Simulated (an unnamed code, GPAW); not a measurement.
# Work function of a 13-layer slab of Fe(111) at several levels, part 2 of 3

How far do functional and basis move the work function of a 13-layer slab of Fe(111)?

GPAW 26.7.0 and the unnamed code; unnamed-code plane waves; slab in vacuum with a dipole correction, relaxation (the session's first sound run).

So far, upper work function (eV): step 2 (relaxation) 3.94.

### Step 3. Plane waves, PBE

The work function is the vacuum plateau of the electrostatic potential less the Fermi level; a dipole layer lets the two faces have plateaus of their own.

This step: GPAW, PAW setups; slab in vacuum (GPAW 26.7.0).

Input file run.py:

```python
import json
import numpy as np
from ase import Atoms
from gpaw import GPAW, PW

slab = Atoms(
    ['Fe', 'Fe', 'Fe', 'Fe', 'Fe', 'Fe', 'Fe', 'Fe', 'Fe', 'Fe', 'Fe', 'Fe', 'Fe'],
    positions=[
        [0.00000, 0.00000, 9.00000],
        [2.02940, 1.17167, 9.82850],
        [4.05879, 2.34335, 10.65700],
        [0.00000, 0.00000, 11.48549],
        [2.02940, 1.17167, 12.31399],
        [4.05879, 2.34335, 13.14249],
        [-0.00000, -0.00000, 13.93697],
        [2.02940, 1.17167, 14.76514],
        [4.05879, 2.34335, 15.56327],
        [-0.00000, -0.00000, 16.36996],
        [2.02940, 1.17167, 17.28331],
        [4.05879, 2.34335, 17.94215],
        [-0.00000, 0.00000, 18.69506]],
    cell=[[4.05879, 0.0, 0.0], [2.0294, 3.51502, 0.0], [0.0, 0.0, 27.94197]],
    pbc=[True, True, False],
    magmoms=[2.5, 2.5, 2.5, 2.5, 2.5, 2.5, 2.5, 2.5, 2.5, 2.5, 2.5, 2.5, 2.5])

slab.calc = GPAW(mode=PW(400), xc='PBE', kpts={'size': (9, 9, 1), 'gamma': True},
                 occupations={'name': 'fermi-dirac', 'width': 0.1}, nbands='160%',
                 convergence={'density': 1e-05}, maxiter=200,
                 poissonsolver={'dipolelayer': 'xy'},
                 symmetry={'tolerance': 1e-3}, txt='slab.txt')
result = {}
energy = slab.get_potential_energy()
fermi = slab.calc.get_fermi_level()
v = slab.calc.get_electrostatic_potential().mean((0, 1)) - fermi
n = slab.calc.get_pseudo_density().mean((0, 1))
L = slab.cell[2, 2]
z = np.arange(len(v)) * L / len(v)
low, high = slab.positions[:, 2].min(), slab.positions[:, 2].max()
below, above = np.interp([low - 6.8, high + 6.8], z, v)
slopes = [np.interp(x, z, np.gradient(v, z)) for x in (low - 6.8, high + 6.8)]
eps = np.array([[slab.calc.get_eigenvalues(k, s) for k in range(len(slab.calc.get_ibz_k_points()))]
                for s in range(slab.calc.get_number_of_spins())]) - fermi
top, bottom = eps[eps < 0].max(), eps[eps > 0].min()
dipole = slab.get_dipole_moment()[2]
print(f'energy {energy:.4f} eV, Fermi level {fermi:.4f} eV, dipole {dipole:.5f} e A')
print(f'potential 6.8 A off the faces, from the Fermi level: lower {below:.4f} eV, upper {above:.4f} eV')
print(f'slope of the potential there: lower {slopes[0]:.5f}, upper {slopes[1]:.5f} eV/A')
print(f'nearest levels on the mesh: {top:.4f} and {bottom:.4f} eV')
print('magnetic moment', round(slab.get_magnetic_moment(), 3))
result.update(energy=energy, fermi=fermi, dipole=dipole, below=below, above=above, slopes=slopes, edges=[top, bottom],
              z=z.tolist(), v=v.tolist(), n=n.tolist(), positions=slab.positions.tolist(),
              forces=slab.get_forces(apply_constraint=False).tolist(), moments=slab.get_magnetic_moments().tolist())
json.dump(result, open('result.json', 'w'))
```

Started as:

```
OMP_NUM_THREADS=1 OPENBLAS_NUM_THREADS=1 python run.py
```

Output:

```text
energy -110.8627 eV, Fermi level 1.3920 eV, dipole -0.00990 e A
potential 6.8 A off the faces, from the Fermi level: lower 3.8447 eV, upper 3.9474 eV
slope of the potential there: lower 0.00001, upper -0.00006 eV/A
nearest levels on the mesh: -0.0039 and 0.0023 eV
magnetic moment 31.477
```

Numbers from this step:

```yaml
dipole_along_the_normal: -0.009902 e·Å
levels_nearest_the_fermi_level_on_the_mesh: -0.003853, 0.002311 eV from the Fermi level
upper_work_function: 3.947 eV
lower_work_function: 3.845 eV
sum_of_the_site_moments: 31.27 μB
```

The electrostatic potential energy of an electron (without an applied field's), less the Fermi level, planar mean oscillates, so the rows of the table below give means over windows of 1 Å about each position, cut where the curve ends. Its maxima inside the range that stand out by 2 % of the span (Å: eV): 10.2: -9.10, 11.1: -9.12, 11.9: -9.09, 12.7: -9.11, 13.6: -9.56, 14.4: -9.15, 15.1: -9.60, 16.0: -9.41, 16.8: -8.21. Its minima: 9.8: -10.2, 10.7: -10.2, 11.5: -10.2, 12.3: -10.2, 13.1: -10.3, 13.9: -10.3, 14.8: -10.3, 15.5: -10.5, 16.4: -9.95, 17.8: -12.0.

The electrostatic potential energy of an electron (without an applied field's), less the Fermi level, planar mean by z; means over each step:

| z (Å) | electrostatic potential energy of an electron (without an applied field's), less the Fermi level, planar mean (eV) |
| --- | --- |
| 0 | 3.86 |
| 1 | 3.84 |
| 2 | 3.84 |
| 3 | 3.84 |
| 4 | 3.84 |
| 5 | 3.84 |
| 6 | 3.82 |
| 7 | 3.64 |
| 8 | 1.63 |
| 9 | -7.18 |
| 10 | -9.59 |
| 11 | -9.73 |
| 12 | -9.68 |
| 13 | -9.74 |
| 14 | -9.74 |
| 15 | -9.96 |
| 16 | -9.83 |
| 17 | -9.67 |
| 18 | -11.3 |
| 19 | -4.86 |
| 20 | 2.87 |
| 21 | 3.85 |
| 22 | 3.94 |
| 23 | 3.95 |
| 24 | 3.95 |
| 25 | 3.95 |
| 26 | 3.95 |
| 27 | 3.95 |

The pseudo valence density, planar mean oscillates, so the rows of the table below give means over windows of 1 Å about each position, cut where the curve ends. Its maxima inside the range that stand out by 2 % of the span (Å: e/Å³): 9.1: 0.672, 9.9: 0.740, 10.6: 0.746, 11.4: 0.748, 12.2: 0.748, 13.2: 0.757, 13.9: 0.773, 14.7: 0.771, 15.5: 0.783, 16.4: 0.768, 17.4: 0.802, 18.0: 0.821, 18.6: 0.716. Its minima: 9.3: 0.562, 10.1: 0.607, 11.0: 0.605, 11.8: 0.607, 12.6: 0.610, 13.5: 0.629, 14.3: 0.600, 15.1: 0.616, 15.9: 0.597, 16.8: 0.544, 17.6: 0.739, 18.4: 0.639.

Pseudo valence density, planar mean against z; means over each step:

| z (Å) | pseudo valence density, planar mean (e/Å³) |
| --- | --- |
| 5 | 6.1e-5 |
| 6 | 6.3e-4 |
| 7 | 0.00652 |
| 8 | 0.0797 |
| 9 | 0.532 |
| 10 | 0.670 |
| 11 | 0.684 |
| 12 | 0.684 |
| 13 | 0.682 |
| 14 | 0.679 |
| 15 | 0.699 |
| 16 | 0.694 |
| 17 | 0.676 |
| 18 | 0.744 |
| 19 | 0.418 |
| 20 | 0.0371 |
| 21 | 0.00311 |
| 22 | 2.9e-4 |
| 23 | 2.9e-5 |

Site moment by atom:

| atom | site moment (μB) |
| --- | --- |
| Fe1 | 2.87 |
| Fe2 | 2.43 |
| Fe3 | 2.53 |
| Fe4 | 2.34 |
| Fe5 | 2.36 |
| Fe6 | 2.27 |
| Fe7 | 2.15 |
| Fe8 | 2.30 |
| Fe9 | 2.26 |
| Fe10 | 2.27 |
| Fe11 | 2.47 |
| Fe12 | 2.27 |
| Fe13 | 2.77 |

Force by atom:

| atom | x (eV/Å) | y (eV/Å) | z (eV/Å) | size |
| --- | --- | --- | --- | --- |
| Fe1 | 0.000 | 0.000 | 0.733 | 0.733 |
| Fe2 | 0.000 | 0.000 | 0.451 | 0.451 |
| Fe3 | 0.000 | 0.000 | -0.743 | 0.743 |
| Fe4 | 0.000 | 0.000 | -0.294 | 0.294 |
| Fe5 | 0.000 | 0.000 | -0.146 | 0.146 |
| Fe6 | 0.000 | 0.000 | -0.202 | 0.202 |
| Fe7 | 0.000 | 0.000 | 0.001 | 0.001 |
| Fe8 | 0.000 | 0.000 | 0.006 | 0.006 |
| Fe9 | 0.000 | 0.000 | 0.002 | 0.002 |
| Fe10 | 0.000 | 0.000 | -0.033 | 0.033 |
| Fe11 | 0.000 | 0.000 | 0.050 | 0.050 |
| Fe12 | 0.000 | 0.000 | 0.058 | 0.058 |
| Fe13 | 0.000 | 0.000 | 0.114 | 0.114 |

The potential is flat to 5.7e-5 eV/Å where it is read, so the vacuum is wide enough. The geometry is the other program's minimum; here the largest force on a free atom is 0.11 eV/Å.

### Step 4. Self-consistent run: xc = "LDA"

The same geometry under LDA, to see how far the functional moves the levels against the vacuum.

run.py, as its differences from that of step 3:

```diff
@@ -25,3 +25,3 @@
 
-slab.calc = GPAW(mode=PW(400), xc='PBE', kpts={'size': (9, 9, 1), 'gamma': True},
+slab.calc = GPAW(mode=PW(400), xc='LDA', kpts={'size': (9, 9, 1), 'gamma': True},
                  occupations={'name': 'fermi-dirac', 'width': 0.1}, nbands='160%',
```

Output:

```text
energy -122.8578 eV, Fermi level 1.0040 eV, dipole -0.01106 e A
potential 6.8 A off the faces, from the Fermi level: lower 4.2190 eV, upper 4.3359 eV
slope of the potential there: lower 0.00001, upper -0.00007 eV/A
nearest levels on the mesh: -0.0003 and 0.0078 eV
magnetic moment 30.577
```

Numbers from this step:

| Item | Value |
| --- | --- |
| dipole along the normal | -0.01106 e·Å |
| levels nearest the Fermi level on the mesh | -3.10e-4, 0.007791 eV from the Fermi level |
| upper work function | 4.336 eV |
| lower work function | 4.219 eV |
| sum of the site moments | 29.92 μB |

The electrostatic potential energy of an electron (without an applied field's), less the Fermi level, planar mean oscillates, so the rows of the table below give means over windows of 1 Å about each position, cut where the curve ends. Its maxima inside the range that stand out by 2 % of the span (Å: eV): 10.2: -8.69, 11.1: -8.72, 11.9: -8.70, 12.7: -8.73, 13.6: -9.18, 14.4: -8.78, 15.1: -9.22, 16.0: -9.02, 16.8: -7.80. Its minima: 9.8: -9.77, 10.7: -9.82, 11.5: -9.80, 12.3: -9.79, 13.1: -9.98, 13.9: -9.94, 14.8: -9.97, 15.5: -10.1, 16.4: -9.57, 17.8: -11.6.

Table of electrostatic potential energy of an electron (without an applied field's), less the Fermi level, planar mean by z; means over each step:

| z (Å) | electrostatic potential energy of an electron (without an applied field's), less the Fermi level, planar mean (eV) |
| --- | --- |
| 0 | 4.24 |
| 1 | 4.22 |
| 2 | 4.22 |
| 3 | 4.22 |
| 4 | 4.22 |
| 5 | 4.22 |
| 6 | 4.20 |
| 7 | 4.02 |
| 8 | 2.04 |
| 9 | -6.78 |
| 10 | -9.19 |
| 11 | -9.33 |
| 12 | -9.30 |
| 13 | -9.36 |
| 14 | -9.37 |
| 15 | -9.59 |
| 16 | -9.45 |
| 17 | -9.27 |
| 18 | -10.9 |
| 19 | -4.44 |
| 20 | 3.28 |
| 21 | 4.24 |
| 22 | 4.33 |
| 23 | 4.34 |
| 24 | 4.34 |
| 25 | 4.34 |
| 26 | 4.34 |
| 27 | 4.34 |

The pseudo valence density, planar mean oscillates, so the rows of the table below give means over windows of 1 Å about each position, cut where the curve ends. Its maxima inside the range that stand out by 2 % of the span (Å: e/Å³): 9.1: 0.670, 9.9: 0.739, 10.6: 0.746, 11.4: 0.747, 12.2: 0.747, 13.2: 0.756, 13.9: 0.772, 14.7: 0.770, 15.5: 0.782, 16.4: 0.766, 17.4: 0.802, 18.0: 0.820, 18.6: 0.714. Its minima: 9.3: 0.563, 10.1: 0.607, 11.0: 0.606, 11.8: 0.608, 12.6: 0.611, 13.5: 0.629, 14.3: 0.601, 15.1: 0.617, 15.9: 0.598, 16.8: 0.545, 17.6: 0.740, 18.4: 0.639.

The pseudo valence density, planar mean by z; means over each step:

| z (Å) | pseudo valence density, planar mean (e/Å³) |
| --- | --- |
| 5 | 5.3e-5 |
| 6 | 5.9e-4 |
| 7 | 0.00645 |
| 8 | 0.0799 |
| 9 | 0.532 |
| 10 | 0.670 |
| 11 | 0.684 |
| 12 | 0.684 |
| 13 | 0.682 |
| 14 | 0.680 |
| 15 | 0.699 |
| 16 | 0.693 |
| 17 | 0.677 |
| 18 | 0.744 |
| 19 | 0.418 |
| 20 | 0.0371 |
| 21 | 0.00306 |
| 22 | 2.7e-4 |
| 23 | 2.4e-5 |

Site moment by atom:

| atom | site moment (μB) |
| --- | --- |
| Fe1 | 2.79 |
| Fe2 | 2.32 |
| Fe3 | 2.42 |
| Fe4 | 2.23 |
| Fe5 | 2.26 |
| Fe6 | 2.16 |
| Fe7 | 2.07 |
| Fe8 | 2.19 |
| Fe9 | 2.17 |
| Fe10 | 2.16 |
| Fe11 | 2.36 |
| Fe12 | 2.13 |
| Fe13 | 2.67 |

Force by atom:

| atom | x (eV/Å) | y (eV/Å) | z (eV/Å) | size |
| --- | --- | --- | --- | --- |
| Fe1 | 0.00 | 0.00 | 1.63 | 1.63 |
| Fe2 | 0.00 | 0.00 | 0.93 | 0.93 |
| Fe3 | 0.00 | 0.00 | -0.43 | 0.43 |
| Fe4 | 0.00 | 0.00 | -0.29 | 0.29 |
| Fe5 | 0.00 | 0.00 | -0.12 | 0.12 |
| Fe6 | 0.00 | 0.00 | -0.21 | 0.21 |
| Fe7 | 0.00 | 0.00 | 0.00 | 0.00 |
| Fe8 | 0.00 | 0.00 | 0.00 | 0.00 |
| Fe9 | 0.00 | 0.00 | 0.04 | 0.04 |
| Fe10 | 0.00 | 0.00 | 0.05 | 0.05 |
| Fe11 | 0.00 | 0.00 | -0.15 | 0.15 |
| Fe12 | 0.00 | 0.00 | -0.52 | 0.52 |
| Fe13 | 0.00 | 0.00 | -0.95 | 0.95 |

The upper face's work function is 4.336 eV, against 3.947 eV in the first plane-wave PBE run at this geometry.

### Step 5. Self-consistent run: xc = "revPBE"

The same geometry under revPBE, to see how far the functional moves the levels against the vacuum.

run.py, as its differences from that of step 4:

```diff
@@ -25,3 +25,3 @@
 
-slab.calc = GPAW(mode=PW(400), xc='LDA', kpts={'size': (9, 9, 1), 'gamma': True},
+slab.calc = GPAW(mode=PW(400), xc='revPBE', kpts={'size': (9, 9, 1), 'gamma': True},
                  occupations={'name': 'fermi-dirac', 'width': 0.1}, nbands='160%',
```

Output:

```text
energy -106.2651 eV, Fermi level 1.5253 eV, dipole -0.00941 e A
potential 6.8 A off the faces, from the Fermi level: lower 3.6868 eV, upper 3.7832 eV
slope of the potential there: lower 0.00000, upper -0.00005 eV/A
nearest levels on the mesh: -0.0080 and 0.0080 eV
magnetic moment 31.927
```

This step gave:

* dipole along the normal: -0.009406 e·Å
* levels nearest the Fermi level on the mesh: -0.008028, 0.007969 eV from the Fermi level
* upper work function: 3.783 eV
* lower work function: 3.687 eV
* sum of the site moments: 31.77 μB

The upper face's work function is 3.783 eV, against 3.947 eV in the first plane-wave PBE run at this geometry.

### Step 6. Self-consistent run: xc = "vdW-DF2"

The same geometry under vdW-DF2, to see how far the functional moves the levels against the vacuum (the van der Waals functionals take revPBE setups).

run.py, as its differences from that of step 5:

```diff
@@ -25,3 +25,3 @@
 
-slab.calc = GPAW(mode=PW(400), xc='revPBE', kpts={'size': (9, 9, 1), 'gamma': True},
+slab.calc = GPAW(mode=PW(400), xc='vdW-DF2', kpts={'size': (9, 9, 1), 'gamma': True},
                  occupations={'name': 'fermi-dirac', 'width': 0.1}, nbands='160%',
```

Output:

```text
energy -748.6703 eV, Fermi level 1.1097 eV, dipole -0.01111 e A
potential 6.8 A off the faces, from the Fermi level: lower 4.3590 eV, upper 4.4768 eV
slope of the potential there: lower -0.00013, upper 0.00005 eV/A
nearest levels on the mesh: -0.0003 and 0.0023 eV
magnetic moment 29.291
```

Numbers from this step:

| Quantity | Value |
| --- | --- |
| dipole along the normal | -0.01111 e·Å |
| levels nearest the Fermi level on the mesh | -2.54e-4, 0.002294 eV from the Fermi level |
| upper work function | 4.477 eV |
| lower work function | 4.359 eV |
| sum of the site moments | 29.24 μB |

The upper face's work function is 4.477 eV, against 3.947 eV in the first plane-wave PBE run at this geometry.

### Step 7. Self-consistent run: xc = "RPBE"

The same geometry under RPBE, to see how far the functional moves the levels against the vacuum.

run.py, as its differences from that of step 6:

```diff
@@ -25,3 +25,3 @@
 
-slab.calc = GPAW(mode=PW(400), xc='vdW-DF2', kpts={'size': (9, 9, 1), 'gamma': True},
+slab.calc = GPAW(mode=PW(400), xc='RPBE', kpts={'size': (9, 9, 1), 'gamma': True},
                  occupations={'name': 'fermi-dirac', 'width': 0.1}, nbands='160%',
```

Output:

```text
energy -105.2233 eV, Fermi level 1.5515 eV, dipole -0.00915 e A
potential 6.8 A off the faces, from the Fermi level: lower 3.6708 eV, upper 3.7640 eV
slope of the potential there: lower 0.00000, upper -0.00005 eV/A
nearest levels on the mesh: -0.0126 and 0.0045 eV
magnetic moment 32.079
```

Numbers from this step:

* dipole along the normal: -0.009149 e·Å
* levels nearest the Fermi level on the mesh: -0.01258, 0.004503 eV from the Fermi level
* upper work function: 3.764 eV
* lower work function: 3.671 eV
* sum of the site moments: 31.96 μB

The upper face's work function is 3.764 eV, against 3.947 eV in the first plane-wave PBE run at this geometry.

### Step 8. OptPBE vdW: xc = "optPBE-vdW"

The same geometry under optPBE-vdW, to see how far the functional moves the levels against the vacuum (the van der Waals functionals take revPBE setups).

run.py, as its differences from that of step 7:

```diff
@@ -25,3 +25,3 @@
 
-slab.calc = GPAW(mode=PW(400), xc='RPBE', kpts={'size': (9, 9, 1), 'gamma': True},
+slab.calc = GPAW(mode=PW(400), xc='optPBE-vdW', kpts={'size': (9, 9, 1), 'gamma': True},
                  occupations={'name': 'fermi-dirac', 'width': 0.1}, nbands='160%',
```

Output:

```text
energy -230.4028 eV, Fermi level 1.2366 eV, dipole -0.01021 e A
potential 6.8 A off the faces, from the Fermi level: lower 4.0940 eV, upper 4.2006 eV
slope of the potential there: lower -0.00001, upper -0.00004 eV/A
nearest levels on the mesh: -0.0038 and 0.0001 eV
magnetic moment 31.029
```

Numbers from this step:

| Quantity | Value |
| --- | --- |
| dipole along the normal | -0.01021 e·Å |
| levels nearest the Fermi level on the mesh | -0.003794, 1.01e-4 eV from the Fermi level |
| upper work function | 4.201 eV |
| lower work function | 4.094 eV |
| sum of the site moments | 30.76 μB |

The electrostatic potential energy of an electron (without an applied field's), less the Fermi level, planar mean oscillates, so the rows of the table below give means over windows of 1 Å about each position, cut where the curve ends. Its maxima inside the range that stand out by 2 % of the span (Å: eV): 10.2: -9.07, 11.1: -9.10, 11.9: -9.07, 12.7: -9.10, 13.6: -9.54, 14.4: -9.14, 15.1: -9.58, 16.0: -9.39, 16.8: -8.20. Its minima: 9.8: -10.1, 10.7: -10.2, 11.5: -10.2, 12.3: -10.1, 13.1: -10.3, 13.9: -10.3, 14.8: -10.3, 15.5: -10.4, 16.4: -9.93, 17.8: -12.0.

Electrostatic potential energy of an electron (without an applied field's), less the Fermi level, planar mean against z; means over each step:

z (Å), electrostatic potential energy of an electron (without an applied field's), less the Fermi level, planar mean (eV) and a bar from the least value:
```
        0        4.1 ##############################
        1        4.1 ##############################
        2        4.1 ##############################
        3        4.1 ##############################
        4        4.1 ##############################
        5        4.1 ##############################
        6        4.1 ##############################
        7        3.8 #############################
        8        1.8 #########################
        9       -7.1 ########
       10       -9.6 ###
       11       -9.7 ###
       12       -9.7 ###
       13       -9.7 ###
       14       -9.7 ###
       15       -9.9 ###
       16       -9.8 ###
       17       -9.6 ###
       18      -11.2 
       19       -4.8 #############
       20        3.0 ############################
       21        4.1 ##############################
       22        4.2 ##############################
       23        4.2 ##############################
       24        4.2 ##############################
       25        4.2 ##############################
       26        4.2 ##############################
       27        4.2 ##############################
```

The upper face's work function is 4.201 eV, against 3.947 eV in the first plane-wave PBE run at this geometry.

### Step 9. Real-space grid: mode = "fd"

A real-space grid is a second complete basis, so it checks the plane-wave result.

run.py, as its differences from that of step 8:

```diff
@@ -3,3 +3,3 @@
 from ase import Atoms
-from gpaw import GPAW, PW
+from gpaw import GPAW
 
@@ -25,3 +25,3 @@
 
-slab.calc = GPAW(mode=PW(400), xc='optPBE-vdW', kpts={'size': (9, 9, 1), 'gamma': True},
+slab.calc = GPAW(mode='fd', h=0.18, xc='PBE', kpts={'size': (9, 9, 1), 'gamma': True},
                  occupations={'name': 'fermi-dirac', 'width': 0.1}, nbands='160%',
```

Output:

```text
energy -113.4578 eV, Fermi level -3.8920 eV, dipole -0.00808 e A
potential 6.8 A off the faces, from the Fermi level: lower 3.8407 eV, upper 3.9432 eV
slope of the potential there: lower -0.00001, upper 0.00000 eV/A
nearest levels on the mesh: -0.0031 and 0.0028 eV
magnetic moment 31.501
```

Numbers from this step:

```
dipole along the normal                    : -0.008079 e·Å
levels nearest the Fermi level on the mesh : -0.003137, 0.002838 eV from the Fermi level
upper work function                        : 3.943 eV
lower work function                        : 3.841 eV
sum of the site moments                    : 31.35 μB
```

The upper face's work function is 3.943 eV, against 3.947 eV in the first plane-wave PBE run at this geometry.

### Step 10. Result by level

The runs compared:

| no. | run | upper work function (eV) | lower work function (eV) |
| --- | --- | --- | --- |
| 1 | pw | 3.947 | 3.845 |
| 2 | LDA | 4.336 | 4.219 |
| 3 | revPBE | 3.783 | 3.687 |
| 4 | vdW DF2 | 4.477 | 4.359 |
| 5 | RPBE | 3.764 | 3.671 |
| 6 | optPBE vdW | 4.201 | 4.094 |
| 7 | fd | 3.943 | 3.841 |

(Part 2 of 3 ends here.)

[Logs are printed without paths, hosts, clocks, repeated set-up lines and the standing remarks that a program may print on its own settings, such as how far it seeks lower states.]

[Hosts, paths, dates, database ids (printed as entryN), source tags and the programs' standing remarks are cut or masked in the printed files.]
